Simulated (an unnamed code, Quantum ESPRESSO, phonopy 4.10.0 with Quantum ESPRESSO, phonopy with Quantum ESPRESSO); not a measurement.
## KAl3 (Pm-3m): converging finite-displacement phonons

Which setting is enough for the force constants of KAl3 (Pm-3m)?

Method: DFT PBE, scalar-relativistic, plane waves, JTH PAW pseudopotentials (first level), in Quantum ESPRESSO 7.5.

The structure was built from a prototype and need not be the compound's stable phase.

### Step 1. The structure

Symmetry: Pm-3m, No. 221, cubic system. The conventional cell has a = 4.886 Å, b = 4.886 Å, c = 4.886 Å, α = 90.00°, β = 90.00°, γ = 90.00°. Nearest to K lie 12 Al at 3.45 Å. Al has 4 K at 3.45 Å and 8 Al at 3.45 Å nearest. Farther neighbours are not listed.

### Step 2. A first look

A cheap run with smearing and empty bands tells whether the crystal has a gap, which sets the smearing width and the k meshes later on.

This step: DFT PBE, scalar-relativistic, plane waves, PAW; PAW set soft_1 (unnamed code).

Input file input.yaml:

```yaml
crystal:
  lattice:
    - [4.88595171, 0.0, 0.0]
    - [0.0, 4.88595171, 0.0]
    - [0.0, 0.0, 4.88595171]
  atoms:
    - { symbol: K, position: [0.0, 0.0, 0.0] }
    - { symbol: Al, position: [0.0, 0.5, 0.5] }
    - { symbol: Al, position: [0.5, 0.0, 0.5] }
    - { symbol: Al, position: [0.5, 0.5, 0.0] }
kpoints:
  mp_grid: { grid: [4, 4, 4] }
hamiltonian:
  xc: pbe
  pseudopotentials: { kind: paw, paw: { folder: soft_1 } }
scf:
  occupations: { method: gaussian, width: 0.1 }
output:
  forces: true
  stress: true
  eigenvalues: true
```

The run is started by

```console
$ dft run input.yaml --threads 2 --pin off --max-ram 5120MiB --backend cpu --events-out ev --progress --plain --runs-dir out
```

Numbers of over 12 decimals in the logs are rounded to 6 here.

What it wrote:

```text
Engine: dft, aarch64-unknown-linux-gnu
Pseudopotentials: kind: paw
Pseudopotential: K, paw, valence charge 9, recommended cutoff 420 eV (normal), soft_1/K.paw
Pseudopotential: Al, paw, valence charge 3, recommended cutoff 420 eV (normal), soft_1/Al.paw
Functional definition: PBE
  parameter kappa = 0.804
  parameter beta = 0.066725
  exchange = pbe_x(kappa = kappa, mu = beta*pi^2/3)
  correlation = pbe_c(beta = beta)
Crystal: 4 atoms, lattice volume = 116.640 Å³
Basis set: ecut = 420 eV, 2301 PW (Γ), exchange–correlation on 72×72×72 points (8 copies of the dense FFT grid, shifted against one another)
Bands: 13, of which v1, the nominal top of the filled ones, is band 9 counted from 1 (8 counted from 0)
Symmetry: 48 space group operations
Space group: Pm-3m (ITA 221), of the structure as read, at distance tolerance 4.9e-5 Å
k-points: 10 of 64
Non-local potential: K, projectors of the file, l = 0: 3, l = 1: 2, l = 2: 2
[...]
E_smearing   = -0.011041  (= −TS)
  E_closure    = -0.000000  (closes the sum)
  Σ components = -3147.874011   (vs F -3147.874011, Δ=0.00e0)
--- Forces (eV/Å), atoms counted from 1 ---
  atom   1  K     -0.00000000     0.00000000     0.00000000
  atom   2  Al     0.00000000     0.00000000     0.00000000
  atom   3  Al     0.00000000    -0.00000000     0.00000000
  atom   4  Al     0.00000000    -0.00000000     0.00000000
  max |Σ_I F_I| component: 6.16e-31 eV/Å
--- Stress (GPa, compression-positive) ---
       -3.928363       0.000000       0.000000
       -0.000000      -3.928363       0.000000
        0.000000       0.000000      -3.928363
  P = ⅓ Tr σ = -3.9284 GPa (-39.284 kbar)
--- Band table (eV; the first three rows and the last of 10) ---
  k-point 0: bands = [... 5 lower, 1.7666, 1.7666, 3.1406, 3.1406, 3.1406, 6.5381, 7.3339, 7.3339]
  k-point 1: bands = [... 5 lower, 0.2342, 2.0492, 3.3359, 3.3359, 4.4136, 5.6341, 6.0580, 6.0580]
  k-point 2: bands = [... 5 lower, -1.1638, 2.4824, 3.6239, 3.6239, 4.5292, 5.2670, 5.2670, 5.8211]
  k-point 9: bands = [... 5 lower, 0.0027, 0.0027, 1.3445, 2.6701, 2.6701, 2.6701, 6.6708, 10.4805]
[key lines of the parts left out:]
SCF converged after 6 iterations
Free energy (F): -3147.874011 eV
Fermi energy:    3.751180 eV
```

Run time: 0.61 s. Hardware: 2 threads of Arm Neoverse V2, shared host; peak memory 0.3 GiB; 1.1 s of CPU time.

Worked out from the results:

```
pressure          : -3.928 GPa
volume per atom   : 29.16 Å³
gap on the k-mesh : 0 eV
```

No gap opens on this mesh, so smearing is kept; the start stands at -3.9 GPa.

### Step 3. Relaxing the cell, Quantum ESPRESSO PBE

A level has its own equilibrium cell, which is sought here. Plane waves with JTH PAW potentials: the basis doesn't move with the atoms and converges with the cutoff.

This step: DFT PBE, scalar-relativistic, plane waves, JTH PAW pseudopotentials (Quantum ESPRESSO 7.5).

Input file relax.py:

```python
import os
import numpy as np
from ase.io import read, write
from ase.calculators.espresso import Espresso, EspressoProfile
from ase.constraints import FixSymmetry
from ase.optimize import BFGS
from ase.filters import FrechetCellFilter

def calculator(label):
    return Espresso(profile=EspressoProfile(command='mpirun -n 2 pw.x -nk 2', pseudo_dir=os.path.abspath('pseudo')), directory=label,
                    pseudopotentials={'K': 'K.upf', 'Al': 'Al.upf'}, kpts=(10, 10, 10),
                    input_data=dict(ecutwfc=70.0, ecutrho=350.0, occupations='smearing', smearing='fd', degauss=0.00735, conv_thr=1e-10,
                                    mixing_beta=0.7, electron_maxstep=200, tprnfor=True, tstress=True))

atoms = read('POSCAR')
atoms.set_constraint(FixSymmetry(atoms, symprec=1e-3))
atoms.calc = calculator('relax')
opt = BFGS(FrechetCellFilter(atoms), trajectory='relax.traj')
if not opt.run(fmax=0.002, steps=80):
    raise RuntimeError('relaxation not converged')
print('cell', atoms.cell.cellpar().round(4), 'volume per atom', round(atoms.get_volume() / len(atoms), 4))
```

Input file POSCAR:

```
K  Al
 1.0000000000000000
     4.8859517099999996    0.0000000000000000    0.0000000000000000
     0.0000000000000000    4.8859517099999996    0.0000000000000000
     0.0000000000000000    0.0000000000000000    4.8859517099999996
 K   Al 
   1   3
Direct
  0.0000000000000000  0.0000000000000000  0.0000000000000000
  0.0000000000000000  0.5000000000000000  0.5000000000000000
  0.5000000000000000  0.0000000000000000  0.5000000000000000
  0.5000000000000000  0.5000000000000000  0.0000000000000000
```

The run is started by

```console
$ python relax.py
```

What it wrote:

```text
[clock times left out]
Step          Energy          fmax
BFGS:    0    -3147.668031        0.782455
BFGS:    1    -3147.693928        0.762860
BFGS:    2    -3148.027110        0.313983
BFGS:    3    -3148.066041        0.151704
BFGS:    4    -3148.075200        0.016117
BFGS:    5    -3148.075304        0.000700
cell [ 4.5217  4.5217  4.5217 90.     90.     90.    ] volume per atom 23.1129
```

Step by step:

| step | energy less that of the first step (eV) | volume (Å³) |
| --- | --- | --- |
| 1 | 0.0000 | 116.64 |
| 2 | -0.0259 | 115.67 |
| 3 | -0.3591 | 99.55 |
| 4 | -0.3980 | 89.64 |
| 5 | -0.4072 | 92.76 |
| 6 | -0.4073 | 92.45 |

| conventional cell, symmetrised | before | after | change |
| --- | --- | --- | --- |
| a (Å) | 4.886 | 4.522 | -7.5 % |
| b (Å) | 4.886 | 4.522 | -7.5 % |
| c (Å) | 4.886 | 4.522 | -7.5 % |
| volume (Å³/atom) | 29.16 | 23.11 | -20.7 % |

Final coordinates:

```xyz
4
Lattice="4.5217 0.0000 0.0000 0.0000 4.5217 0.0000 0.0000 0.0000 4.5217" Properties=species:S:1:pos:R:3 pbc="T T T"
K     0.0000    0.0000    0.0000
Al    0.0000    2.2609    2.2609
Al    2.2609    0.0000    2.2609
Al    2.2609    2.2609    0.0000
```

Numbers from this step:

```yaml
volume_per_atom: 23.11 Å³
```

The cutoff is raised for this step, since the stress converges more slowly than the forces and a low one would shrink the cell.

### Step 4. Forces on displaced atoms, cutoff 52 Ry

At the zone centre all cells move alike, so single atoms of the unit cell are moved, by 0.02 Å along the few directions that symmetry leaves unlike.

Input file forces.py:

```python
import os
import numpy as np
from ase.io import read, write
from ase.calculators.espresso import Espresso, EspressoProfile
from glob import glob

def calculator(label):
    return Espresso(profile=EspressoProfile(command='mpirun -n 2 pw.x -nk 2', pseudo_dir=os.path.abspath('pseudo')), directory=label,
                    pseudopotentials={'K': 'K.upf', 'Al': 'Al.upf'}, kpts=(10, 10, 10),
                    input_data=dict(ecutwfc=52.0, ecutrho=260.0, occupations='smearing', smearing='fd', degauss=0.00735, conv_thr=1e-10,
                                    mixing_beta=0.7, electron_maxstep=200, tprnfor=True, tstress=False))

forces = []
for name in sorted(glob('POSCAR-*')):
    atoms = read(name, format='vasp')
    atoms.calc = calculator(name.replace('POSCAR', 'disp'))
    forces.append(atoms.get_forces())
    print(name, 'energy', round(atoms.get_potential_energy(), 6), 'eV  largest force', round(float(abs(forces[-1]).max()), 5), 'eV/A', flush=True)
np.save('forces.npy', np.array(forces))
```

Input file POSCAR:

```
K  Al
 1.0000000000000000
     4.5217289999999970    0.0000000000000000    0.0000000000000000
     0.0000000000000000    4.5217289999999970    0.0000000000000000
     0.0000000000000000    0.0000000000000000    4.5217289999999970
 K   Al 
   1   3
Direct
  0.0000000000000000  0.0000000000000000  0.0000000000000000
  0.0000000000000000  0.5000000000000000  0.5000000000000000
  0.5000000000000000  0.0000000000000000  0.5000000000000000
  0.5000000000000000  0.5000000000000000  0.0000000000000000
```

Input file displace.py:

```python
import phonopy
from phonopy.interface.calculator import read_crystal_structure, write_supercells_with_displacements

cell, info = read_crystal_structure('POSCAR', interface_mode='vasp')
ph = phonopy.Phonopy(cell, supercell_matrix=[1, 1, 1], primitive_matrix='P')
ph.generate_displacements(distance=0.02)
write_supercells_with_displacements('vasp', ph.supercell, ph.supercells_with_displacements)
ph.save('phonopy_disp.yaml')
print(len(ph.supercells_with_displacements), 'displaced supercells of', len(ph.supercell), 'atoms')
```

The run is started by

```console
$ python displace.py
$ python forces.py
```

What it wrote:

```text
POSCAR-001 energy -3148.073299 eV  largest force 0.10181 eV/A
POSCAR-002 energy -3148.0741 eV  largest force 0.03562 eV/A
```

The largest force components lie between 0.036 and 0.10 eV/Å. The forces are taken at 52 Ry, well under the cutoff of the relaxation, so they carry a larger basis error.

### Step 5. Force constants by phonopy, cutoff 52 Ry

Forces over shifts give the constants, symmetry fills in the rest, and the drift of the forces is removed so that the acoustic modes vanish at Γ.

Input file phonons.py:

```python
import numpy as np
import phonopy

ph = phonopy.load('phonopy_disp.yaml', produce_fc=False, is_nac=False)
f = np.load('forces.npy')
ph.forces = f - f.mean(axis=1, keepdims=True)
ph.produce_force_constants()
ph.symmetrize_force_constants()
ph.run_qpoints([[0, 0, 0]])
print('THz', np.round(ph.qpoints.frequencies[0], 3))
ph.set_irreps([0, 0, 0], degeneracy_tolerance=0.05)
ph.show_irreps()
```

The run is started by

```console
$ python phonons.py
```

What it wrote:

```text
THz [-1.677 -1.677 -1.677  0.     0.     0.     4.714  4.714  4.714  7.348
  7.348  7.348]

-------------------------------
  Irreducible representations
-------------------------------
q-point: [0. 0. 0.]
Point group: m-3m
Point group at q-point: m-3m

Original rotation matrices:

     1         2         3         4         5         6
 --------  --------  --------  --------  --------  --------
  1  0  0  -1  0  0   0 -1  0   0  1  0  -1  0  0   1  0  0
  0  1  0   0 -1  0   1  0  0  -1  0  0   0 -1  0   0  1  0
  0  0  1   0  0 -1   0  0  1   0  0 -1   0  0  1   0  0 -1

     7         8         9        10        11        12
 --------  --------  --------  --------  --------  --------
  0  1  0   0 -1  0   1  0  0  -1  0  0   0 -1  0   0  1  0
 -1  0  0   1  0  0   0 -1  0   0  1  0  -1  0  0   1  0  0
  0  0  1   0  0 -1   0  0 -1   0  0  1   0  0 -1   0  0  1

    13        14        15        16        17        18
 --------  --------  --------  --------  --------  --------
 -1  0  0   1  0  0   0  1  0   0 -1  0   0  0  1   0  0 -1
  0  1  0   0 -1  0   1  0  0  -1  0  0   1  0  0  -1  0  0
  0  0 -1   0  0  1   0  0 -1   0  0  1   0  1  0   0 -1  0

    19        20        21        22        23        24
 --------  --------  --------  --------  --------  --------
  0  0  1   0  0 -1   0  0  1   0  0 -1   0  0  1   0  0 -1
  0 -1  0   0  1  0  -1  0  0   1  0  0   0  1  0   0 -1  0
  1  0  0  -1  0  0   0 -1  0   0  1  0  -1  0  0   1  0  0

    25        26        27        28        29        30
 --------  --------  --------  --------  --------  --------
  0  0 -1   0  0  1   0  0 -1   0  0  1   0  0 -1   0  0  1
  1  0  0  -1  0  0   0 -1  0   0  1  0  -1  0  0   1  0  0
  0 -1  0   0  1  0  -1  0  0   1  0  0   0  1  0   0 -1  0

    31        32        33        34        35        36
 --------  --------  --------  --------  --------  --------
  0  0 -1   0  0  1   0  1  0   0 -1  0   1  0  0  -1  0  0
[...]
37        38        39        40        41        42
 --------  --------  --------  --------  --------  --------
[...]
43        44        45        46        47        48
 --------  --------  --------  --------  --------  --------
[...]
Transformation matrix:

 1.000  0.000  0.000
 0.000  1.000  0.000
 0.000  0.000  1.000

Rotation matrices after transformation matrix:

     E         i        C4        S4       C4^2       sgh
 --------  --------  --------  --------  --------  --------
[...]
C4        S4       C4^2       sgh       C2        sgd
 --------  --------  --------  --------  --------  --------
[...]
C4^2       sgh       C2        sgd       C3        S6
 --------  --------  --------  --------  --------  --------
[...]
C2        sgd       C3        S6        C4        S4
 --------  --------  --------  --------  --------  --------
[...]
C3        S6        C2        sgd       C3        S6
 --------  --------  --------  --------  --------  --------
[...]
C4        S4        C3        S6        C4        S4
 --------  --------  --------  --------  --------  --------
[...]
0  1  0   0 -1  0   0  0  1   0  0 -1   0  0  1   0  0 -1
  1  0  0  -1  0  0   1  0  0  -1  0  0   0 -1  0   0  1  0

    C3        S6        C2        sgd       C3        S6
 --------  --------  --------  --------  --------  --------
  0 -1  0   0  1  0  -1  0  0   1  0  0   0 -1  0   0  1  0
  0  0  1   0  0 -1   0  0  1   0  0 -1   0  0 -1   0  0  1
 -1  0  0   1  0  0   0  1  0   0 -1  0   1  0  0  -1  0  0

    C2        sgd       C3        S6        C4        S4
 --------  --------  --------  --------  --------  --------
 -1  0  0   1  0  0   0  1  0   0 -1  0   1  0  0  -1  0  0
  0  0 -1   0  0  1   0  0 -1   0  0  1   0  0 -1   0  0  1
  0 -1  0   0  1  0  -1  0  0   1  0  0   0  1  0   0 -1  0

Character table:

  1 (  -1.677): T1u
    ( 3,   0.0) ( 3, 180.0) ( 1,   0.0) ( 1, 180.0) ( 1, 180.0) ( 1,   0.0)
    ( 1,   0.0) ( 1, 180.0) ( 1, 180.0) ( 1,   0.0) ( 1, 180.0) ( 1,   0.0)
    ( 1, 180.0) ( 1,   0.0) ( 1, 180.0) ( 1,   0.0) ( 0,   0.0) ( 0,   0.0)
    ( 1, 180.0) ( 1,   0.0) ( 0,   0.0) ( 0,   0.0) ( 1,   0.0) ( 1, 180.0)
    ( 0,   0.0) ( 0,   0.0) ( 1, 180.0) ( 1,   0.0) ( 0,   0.0) ( 0,   0.0)
    ( 1,   0.0) ( 1, 180.0) ( 0,   0.0) ( 0,   0.0) ( 1,   0.0) ( 1, 180.0)
    ( 0,   0.0) ( 0,   0.0) ( 1, 180.0) ( 1,   0.0) ( 0,   0.0) ( 0,   0.0)
    ( 1, 180.0) ( 1,   0.0) ( 0,   0.0) ( 0,   0.0) ( 1,   0.0) ( 1, 180.0)

  4 (  -0.000): T1u
    ( 3,   0.0) ( 3, 180.0) ( 1,   0.0) ( 1, 180.0) ( 1, 180.0) ( 1,   0.0)
    ( 1,   0.0) ( 1, 180.0) ( 1, 180.0) ( 1,   0.0) ( 1, 180.0) ( 1,   0.0)
    ( 1, 180.0) ( 1,   0.0) ( 1, 180.0) ( 1,   0.0) ( 0,   0.0) ( 0,   0.0)
    ( 1, 180.0) ( 1,   0.0) ( 0,   0.0) ( 0,   0.0) ( 1,   0.0) ( 1, 180.0)
    ( 0,   0.0) ( 0,   0.0) ( 1, 180.0) ( 1,   0.0) ( 0,   0.0) ( 0,   0.0)
    ( 1,   0.0) ( 1, 180.0) ( 0,   0.0) ( 0,   0.0) ( 1,   0.0) ( 1, 180.0)
    ( 0,   0.0) ( 0,   0.0) ( 1, 180.0) ( 1,   0.0) ( 0,   0.0) ( 0,   0.0)
    ( 1, 180.0) ( 1,   0.0) ( 0,   0.0) ( 0,   0.0) ( 1,   0.0) ( 1, 180.0)

  7 (   4.714): T2u
[...]
10 (   7.348): T1u
    ( 3,   0.0) ( 3, 180.0) ( 1,   0.0) ( 1, 180.0) ( 1, 180.0) ( 1,   0.0)
    ( 1,   0.0) ( 1, 180.0) ( 1, 180.0) ( 1,   0.0) ( 1, 180.0) ( 1,   0.0)
    ( 1, 180.0) ( 1,   0.0) ( 1, 180.0) ( 1,   0.0) ( 0,   0.0) ( 0,   0.0)
    ( 1, 180.0) ( 1,   0.0) ( 0,   0.0) ( 0,   0.0) ( 1,   0.0) ( 1, 180.0)
    ( 0,   0.0) ( 0,   0.0) ( 1, 180.0) ( 1,   0.0) ( 0,   0.0) ( 0,   0.0)
    ( 1,   0.0) ( 1, 180.0) ( 0,   0.0) ( 0,   0.0) ( 1,   0.0) ( 1, 180.0)
    ( 0,   0.0) ( 0,   0.0) ( 1, 180.0) ( 1,   0.0) ( 0,   0.0) ( 0,   0.0)
    ( 1, 180.0) ( 1,   0.0) ( 0,   0.0) ( 0,   0.0) ( 1,   0.0) ( 1, 180.0)
```

Numbers from this step:

```
highest optical zone-centre mode (no LO-TO term) : 245.1 cm⁻¹
lowest optical zone-centre mode                  : -55.95 cm⁻¹
```

No LO-TO term; unit eigenvectors of the mass-weighted matrix. The modes at Γ (shares of kinetic energy by element, %) (negative means imaginary):

| mode | frequency (cm⁻¹) | symmetry | K % | Al % |
| --- | --- | --- | --- | --- |
| 1 | -56.0 | T1u | 8 | 92 |
| 2 | -56.0 | T1u | 8 | 92 |
| 3 | -56.0 | T1u | 8 | 92 |
| 4 | 0.0 | T1u | 33 | 67 |
| 5 | 0.0 | T1u | 33 | 67 |
| 6 | 0.0 | T1u | 33 | 67 |
| 7 | 157.2 | T2u | 0 | 100 |
| 8 | 157.2 | T2u | 0 | 100 |
| 9 | 157.2 | T2u | 0 | 100 |
| 10 | 245.1 | T1u | 59 | 41 |
| 11 | 245.1 | T1u | 59 | 41 |
| 12 | 245.1 | T1u | 59 | 41 |

Displacements in mode 1 (-56.0 cm⁻¹), the largest set to 1:
```
K1  -0.27  0.02  0.00
Al2  1.00  0.02  0.00
Al3 -0.31 -0.06  0.00
Al4 -0.31  0.02  0.00
```

Displacements in mode 7 (157.2 cm⁻¹), the largest set to 1:
```
K1   0.00  0.00  0.00
Al2  0.00  0.00 -1.00
Al3 -0.10  0.00  1.00
Al4  0.10  0.00  0.00
```

The lowest optical mode at Γ is imaginary, 56i cm⁻¹.

### Step 6. Forces on displaced atoms, cutoff 16 Ry

The cutoff sets the plane-wave basis or, with atomic orbitals, the real-space grid on which the energy ripples as atoms move; second derivatives magnify both errors, so it is scanned.

forces.py: that of step 4 with these lines changed.

```diff
@@ -9,3 +9,3 @@
                     pseudopotentials={'K': 'K.upf', 'Al': 'Al.upf'}, kpts=(10, 10, 10),
-                    input_data=dict(ecutwfc=52.0, ecutrho=260.0, occupations='smearing', smearing='fd', degauss=0.00735, conv_thr=1e-10,
+                    input_data=dict(ecutwfc=16.0, ecutrho=80.0, occupations='smearing', smearing='fd', degauss=0.00735, conv_thr=1e-10,
                                     mixing_beta=0.7, electron_maxstep=200, tprnfor=True, tstress=False))
```

POSCAR is that of step 4.

displace.py is that of step 4.

The run is started by

```console
$ python displace.py
$ python forces.py
```

What it wrote:

```text
POSCAR-001 energy -3147.799314 eV  largest force 0.10482 eV/A
POSCAR-002 energy -3147.800135 eV  largest force 0.03656 eV/A
```

The largest force components lie between 0.037 and 0.10 eV/Å.

### Step 7. Force constants by phonopy, cutoff 16 Ry

phonons.py is that of step 5.

The run is started by

```console
$ python phonons.py
```

What it wrote:

```text
THz [-1.55  -1.55  -1.55  -0.    -0.     0.     4.77   4.77   4.77   7.455
  7.455  7.455]

-------------------------------
  Irreducible representations
-------------------------------
q-point: [0. 0. 0.]
Point group: m-3m
Point group at q-point: m-3m

Original rotation matrices:

     1         2         3         4         5         6
 --------  --------  --------  --------  --------  --------
  1  0  0  -1  0  0   0 -1  0   0  1  0  -1  0  0   1  0  0
  0  1  0   0 -1  0   1  0  0  -1  0  0   0 -1  0   0  1  0
  0  0  1   0  0 -1   0  0  1   0  0 -1   0  0  1   0  0 -1

     7         8         9        10        11        12
 --------  --------  --------  --------  --------  --------
[...]
13        14        15        16        17        18
 --------  --------  --------  --------  --------  --------
[...]
37        38        39        40        41        42
[...]
43        44        45        46        47        48
[...]
Transformation matrix:

 1.000  0.000  0.000
 0.000  1.000  0.000
 0.000  0.000  1.000
[...]
C4^2       sgh       C2        sgd       C3        S6
[...]
C2        sgd       C3        S6        C4        S4
[...]
C3        S6        C2        sgd       C3        S6
[...]
C4        S4        C3        S6        C4        S4
[...]
C3        S6        C2        sgd       C3        S6
 --------  --------  --------  --------  --------  --------
[...]
C2        sgd       C3        S6        C4        S4
 --------  --------  --------  --------  --------  --------
[...]
0  0 -1   0  0  1   0  0 -1   0  0  1   0  0 -1   0  0  1
  0 -1  0   0  1  0  -1  0  0   1  0  0   0  1  0   0 -1  0

Character table:

  1 (  -1.550): T1u
    ( 3,   0.0) ( 3, 180.0) ( 1,   0.0) ( 1, 180.0) ( 1, 180.0) ( 1,   0.0)
    ( 1,   0.0) ( 1, 180.0) ( 1, 180.0) ( 1,   0.0) ( 1, 180.0) ( 1,   0.0)
    ( 1, 180.0) ( 1,   0.0) ( 1, 180.0) ( 1,   0.0) ( 0,   0.0) ( 0,   0.0)
[...]
4 (   0.000): T1u
[...]
7 (   4.770): T2u
[...]
10 (   7.455): T1u
[...]
( 0,   0.0) ( 0,   0.0) ( 1, 180.0) ( 1,   0.0) ( 0,   0.0) ( 0,   0.0)
    ( 1, 180.0) ( 1,   0.0) ( 0,   0.0) ( 0,   0.0) ( 1,   0.0) ( 1, 180.0)
```

The highest optical mode goes from 245 cm⁻¹ in the first run to 249 cm⁻¹ in the same cell.

### Step 8. Side by side: Quantum ESPRESSO PBE JTH PAW 52 (own cell) and Quantum ESPRESSO PBE JTH PAW 16

Both runs label their modes, so like is set beside like.

Numbers from this step:

```yaml
root_mean_square_difference: 3.37 cm⁻¹
largest_difference: 4.24 cm⁻¹
```

Optical modes, paired by symmetry label. Frequencies side by side, by row:

| q (reciprocal lattice) | mode | Quantum ESPRESSO PBE JTH PAW 52 (own cell) (cm⁻¹) | Quantum ESPRESSO PBE JTH PAW 16 (cm⁻¹) |
| --- | --- | --- | --- |
| 0 0 0 | 1 | -55.95 | -51.71 |
| 0 0 0 | 2 | -55.95 | -51.71 |
| 0 0 0 | 3 | -55.95 | -51.71 |
| 0 0 0 | 7 | 157.2 | 159.1 |
| 0 0 0 | 8 | 157.2 | 159.1 |
| 0 0 0 | 9 | 157.2 | 159.1 |
| 0 0 0 | 10 | 245.1 | 248.7 |
| 0 0 0 | 11 | 245.1 | 248.7 |
| 0 0 0 | 12 | 245.1 | 248.7 |

The largest difference on the solved modes is 4.2 cm⁻¹, 1.7 % of the first level's highest frequency, on a mode that goes from 56i to 52i cm⁻¹.

(Continued in part 2 of 2.)

[Host names and launcher messages were left out of these logs when they were recorded.]

[Logs are printed without paths, hosts, clocks, repeated set-up lines and the standing remarks that a program may print on its own settings, such as how far it seeks lower states.]

[Hosts, paths, dates, database ids (printed as entryN), source tags and the programs' standing remarks are cut or masked in the printed files.]
